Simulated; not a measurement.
# Barriers and T(E) in SiC/TaN, part 3 of 3

Aim: where the metal's Fermi level sits in the semiconductor's gap in SiC/TaN, and what the stack passes. The semiconductor is SiC zinc blende(111), undoped, with its far face capped by hydrogen, and the metal is TaN rock salt(111), with SiC wurtzite(0001) between them (whole bilayers). After relaxation the nearest pair at the metal is N–Si at 1.77 Å, along the normal. The common net has a side of 3.097 Å, which strains the semiconductor by +0.0 %, the layer between by +0.2 % and the metal by -0.9 %, against typed lattice constants near PBE's. The first steps treat the bulk crystals alone.

PBE DFT, plane waves, PAW files (the session's first sound run).

So far, transmission at the Fermi level (a spin, zone mean): step 5 (T(E) from the semiconductor into the metal, atomic planes …) 8.5e-5; step 6 (45 atoms, atomic planes in the barrier 16, gap between the …) 1.5e-7. Also channels of the lower lead: step 5 0.00926.

**7. The first cell with another functional, cutoff 500 eV (continued)**

Projected DOS an atom over height of the atomic layer and energy from the Fermi level. Layers: H C Si C Si C Si C Si C Si C Si C Si C Si C Si C Si C Si N Ta N Ta N Ta N Ta N Ta N Ta N Ta; projections on atoms miss part of the total, and the computed bands can run out at the top of the range; a column is the mean of 3 neighbouring layers, the last of those left over.

Ten even steps from '_' (0.00 states/eV) to '@' (1.74 states/eV), each cell a mean:
```
................--::--::++
................::::--::++
....::..........::::::..--
................++--++::**
__________......++--++--%%
__________....__**==**==%%
________________++--++--@@
________________==::==::##
________________--..--::++
________________--..::::==
________________::..::..**
________________::..::..%%
________________......__**
________________........++
........__..____..__....--
..::..::........____....::
..--::--::--::--________..
..--::--::--::--__________
..--::--::--::--..________
..--::--::--::--..________
..--::--::::::--........__
..::..::::::..::..::..::..
```
Columns: height of the atomic layer (Å) from 7.94 to 52.5 (not evenly spaced); rows upwards: energy from the Fermi level (eV) from -6 to 5.

The semiconductor's channels close between -1.80 and -0.05 eV. In the worse lead the potential repeats within 74 meV, which the program flags as too much for a lead, so the metal lead, which has this step, is on the short side. At one or more of this run's solves the program warned of density in the dipole ramp over its bound, where dipole, forces and levels can be off.

**8. A repeat with changed settings**

This step: PBE DFT, plane waves, PAW files; ballistic transmission by layer matching between semi-infinite leads; changed: output.transmission.de = 1.0, output.transmission.e_range = [-2, 2].

This run repeats an earlier one, its twin (the mis run, 8 atomic planes between the electrodes), with two settings changed (output.transmission.e_range, output.transmission.de; files written aside). The setting was drawn as a possible misstep, on purpose. Where the input is shown as a difference, that is against the step before, not the twin.

File input.yaml:

```yaml
crystal:
  lattice:
    - [3.097, 0.0, 0.0]
    - [-1.5485, 2.6820806755, 0.0]
    - [0.0, 0.0, 59.4707620985]
  atoms:
    - { symbol: C, position: [0.66666667, 0.33333333, 0.1362013822] }
    - { symbol: Si, position: [0.0, 0.0, 0.1468302915] }
    - { symbol: C, position: [0.0, 0.0, 0.1787209724] }
    - { symbol: Si, position: [0.33333333, 0.66666667, 0.1893498817] }
    - { symbol: C, position: [0.33333333, 0.66666667, 0.2212405625] }
    - { symbol: Si, position: [0.66666667, 0.33333333, 0.2318694718] }
    - { symbol: C, position: [0.66666667, 0.33333333, 0.2637601527] }
    - { symbol: Si, position: [0.0, 0.0, 0.274389062] }
    - { symbol: C, position: [0.0, 0.0, 0.3062797429] }
    - { symbol: Si, position: [0.33333333, 0.66666667, 0.3169086521] }
    - { symbol: C, position: [0.33333333, 0.66666667, 0.348799333] }
    - { symbol: Si, position: [0.66666667, 0.33333333, 0.3594282423] }
    - { symbol: C, position: [0.66666667, 0.33333333, 0.3913278778] }
    - { symbol: Si, position: [0.0, 0.0, 0.4019074678] }
    - { symbol: C, position: [0.0, 0.0, 0.4338246707] }
    - { symbol: Si, position: [0.33333333, 0.66666667, 0.4444743071] }
    - { symbol: C, position: [0.33333333, 0.66666667, 0.4764884595] }
    - { symbol: Si, position: [0.0, 0.0, 0.4871160482] }
    - { symbol: C, position: [0.0, 0.0, 0.5191295739] }
    - { symbol: Si, position: [0.33333333, 0.66666667, 0.5297877707] }
    - { symbol: C, position: [0.33333333, 0.66666667, 0.5618261769] }
    - { symbol: Si, position: [0.0, 0.0, 0.5722701998] }
    - { symbol: "N", position: [0.0, 0.0, 0.6019682065] }
    - { symbol: Ta, position: [0.33333333, 0.66666667, 0.6221494595] }
    - { symbol: "N", position: [0.66666667, 0.33333333, 0.6438930265] }
    - { symbol: Ta, position: [0.0, 0.0, 0.6655659424] }
    - { symbol: "N", position: [0.33333333, 0.66666667, 0.6872388584] }
    - { symbol: Ta, position: [0.66666667, 0.33333333, 0.7089117743] }
    - { symbol: "N", position: [0.0, 0.0, 0.7305846902] }
    - { symbol: Ta, position: [0.33333333, 0.66666667, 0.7522576062] }
    - { symbol: "N", position: [0.66666667, 0.33333333, 0.7739305221] }
    - { symbol: Ta, position: [0.0, 0.0, 0.795603438] }
    - { symbol: "N", position: [0.33333333, 0.66666667, 0.817276354] }
    - { symbol: Ta, position: [0.66666667, 0.33333333, 0.8389492699] }
    - { symbol: "N", position: [0.0, 0.0, 0.8606221858] }
    - { symbol: Ta, position: [0.33333333, 0.66666667, 0.8822951018] }
    - { symbol: H, position: [0.66666667, 0.33333333, 0.1177048982] }
kpoints:
  mp_grid: { grid: [12, 12, 1] }
scf:
  occupations: { method: fermi_dirac, width: 0.1 }
  max_iter: 150
hamiltonian:
  xc: pbe
efield:
  axis: 3
  dipole_correction: true
output:
  transmission:
    kmesh: [18, 18]
    e_range: [-2, 2]
    de: 1.0
    leads: [[5, 7], [29, 31]]
  dos: { projected: true, e_range: [-6, 5], de: 0.05 }
  write_potential: true
  write_density: true
  volumetric_format: npy
```

Launch:

```console
dft run input.yaml --threads 4 --pin off --max-ram 10240MiB --backend cpu --events-out ev --progress --plain --runs-dir out
```

Run time: 1.9 min. Hardware: 4 threads of Arm Neoverse V2, shared host; peak memory 2.6 GiB.

Residual by cycle:

cycle, log10 residual and a bar from the least value:
```
        1        1.2 ##############################
        3        1.0 #############################
        4        0.7 ############################
        6       -1.3 #####################
        8       -1.4 #####################
        9       -1.4 ####################
       11       -1.2 #####################
       12       -2.0 ##################
       14       -4.1 ###########
       16       -5.0 ########
       17       -6.2 ####
       19       -7.1
```

The run finished. A setting was moved off its sound value on purpose, so it serves as a test and not as the result.

The fault put into the input: an energy step too wide for a conductance (output.transmission.de = 1.0 and output.transmission.e_range = [-2, 2]).

**9. Results**

- valence edge of the semiconductor lead against the Fermi level, 8 planes: -1.45 eV
- conduction edge of the semiconductor lead against the Fermi level, 8 planes: -0.05 eV
- valence edge of the semiconductor lead against the Fermi level, 16 planes: -1.50 eV
- conduction edge of the semiconductor lead against the Fermi level, 16 planes: -0.05 eV
- valence edge of the semiconductor lead against the Fermi level, r2SCAN: -1.80 eV
- conduction edge of the semiconductor lead against the Fermi level, r2SCAN: -0.05 eV

The metal's Fermi level lies at the conduction edge of the semiconductor (edges at -1.45 and -0.05 eV), so no Schottky barrier is left for electrons in the semiconductor, and the layer between limits the current. The edges are read from the typed mesh and energy grid, to 0.05 eV at best; the semiconductor's potential still steps by 66 meV a period, so they depend on where the lead is cut. Adding 8 atomic planes to the layer under the metal moves the conduction edge by +0.00 eV, about one grid step or less. r2SCAN moves the edges to -1.80 and -0.05 eV, 1.75 eV apart on the grid against 1.40 eV. The semiconductor is undoped and only a few nanometres thick, with its far face capped by hydrogen. A semilocal functional narrows gaps, and the two barriers add up to the gap, so their sum is too small. No spin-orbit coupling, phonons, disorder or image charges enter; the interfaces are ordered, one cell wide and lattice-matched by strain. Semilocal gaps are too small, which can bring a band edge of the barrier nearer to the Fermi level than it is.

[Logs are printed without paths, hosts, clocks, repeated set-up lines and the standing remarks that a program may print on its own settings, such as how far it seeks lower states.]

[Hosts, paths, dates, database ids (printed as entryN), source tags and the programs' standing remarks are cut or masked in the printed files.]
